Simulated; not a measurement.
# 1T-GeClI bilayer, AA: dipole of the cell against applied field, fitted and tested on a withheld row

System: 1T-GeClI bilayer, AA, 2 I, 2 Ge and 2 Cl in the cell. Cell as run: a = 4.069, b = 4.069, c = 27.573 Å, angles 90.0, 90.0, 120.0°, 6 atoms. From the study “1T-GeClI bilayer (AA) in a perpendicular field”.

Method: plane-wave DFT, PBE-D3(BJ), built-in PAW; response to a field along the normal, atoms held. The program's warnings: xc potential rough in thin density. Semilocal functionals give gaps that are too small, and excitons are not included. The field series itself is without spin-orbit coupling.

Computed values, one withheld:

| applied field (V/Å) | dipole of the cell (e·Å) |
| --- | --- |
| -0.05 | -0.1484 |
| 0 | ? |
| 0.05 | -0.0704 |
| 0.1 | -0.0314 |
| 0.2 | 0.0469 |
| 0.3 | 0.1252 |

**Question.** Fit the rows given and predict the dipole of the cell at applied field = 0 V/Å.

**Law.** In a weak field the induced dipole is proportional to the field, so the points should lie on a straight line whose intercept is the permanent dipole. In symbols, p = c0 + c1 F, with dipole of the cell in e·Å.

**Fit.** Least squares on 5 rows: the means are 0.12 for F and -0.01562 for the value; the sums about the means are Sxx = 0.073 and Sxy = 0.057072. So c1 = Sxy/Sxx = 0.781808 and c0 = -0.01562 − c1 × 0.12 = -0.109437.

| applied field (V/Å) | computed | fit | computed − fit |
| --- | --- | --- | --- |
| -0.05 | -0.1484 | -0.14853 | 0.00013 |
| 0.05 | -0.0704 | -0.07035 | -0.00005 |
| 0.1 | -0.0314 | -0.03126 | -0.00014 |
| 0.2 | 0.0469 | 0.04692 | -0.00002 |
| 0.3 | 0.1252 | 0.12511 | 0.00009 |

The slope, 0.782 e Å²/V, is the response of the cell; times 14.40 eV Å it is a polarisability volume α of 11.3 Å³. Over the cell's area of 14.34 Å², 4πα/A = 9.87 Å, which in a slab model is d (1 − 1/ε).

**Prediction.** At applied field = 0 V/Å the law predicts -0.10944 e·Å. The computed value is -0.1094 e·Å, within one unit of its last digit of the prediction. The row lies between fitted rows, so this is an interpolation. The miss is of the size of the rounding of the printed values.

Measured cost of this study's runs, whether or not they are used above (PBE-D3(BJ), GeICl, 6 atoms, k-mesh 18×18×1, cutoff 420 eV), all on 4 threads of Intel Xeon Platinum 8559C (Emerald Rapids), shared host:

| run | runs | wall time |
| --- | --- | --- |
| SCF, bands and DOS | 2 | 24 to 27 s each |
| SCF and bands | 4 | 18 to 19 s each |

[Hosts, paths, dates, database ids (printed as entryN), source tags and the programs' standing remarks are cut or masked in the printed files.]

[Maps of the electrostatic potential energy from the program leave out the sawtooth potential of an applied field or a dipole correction, so their vacuum need not be flat; planar profiles and work functions include it.]
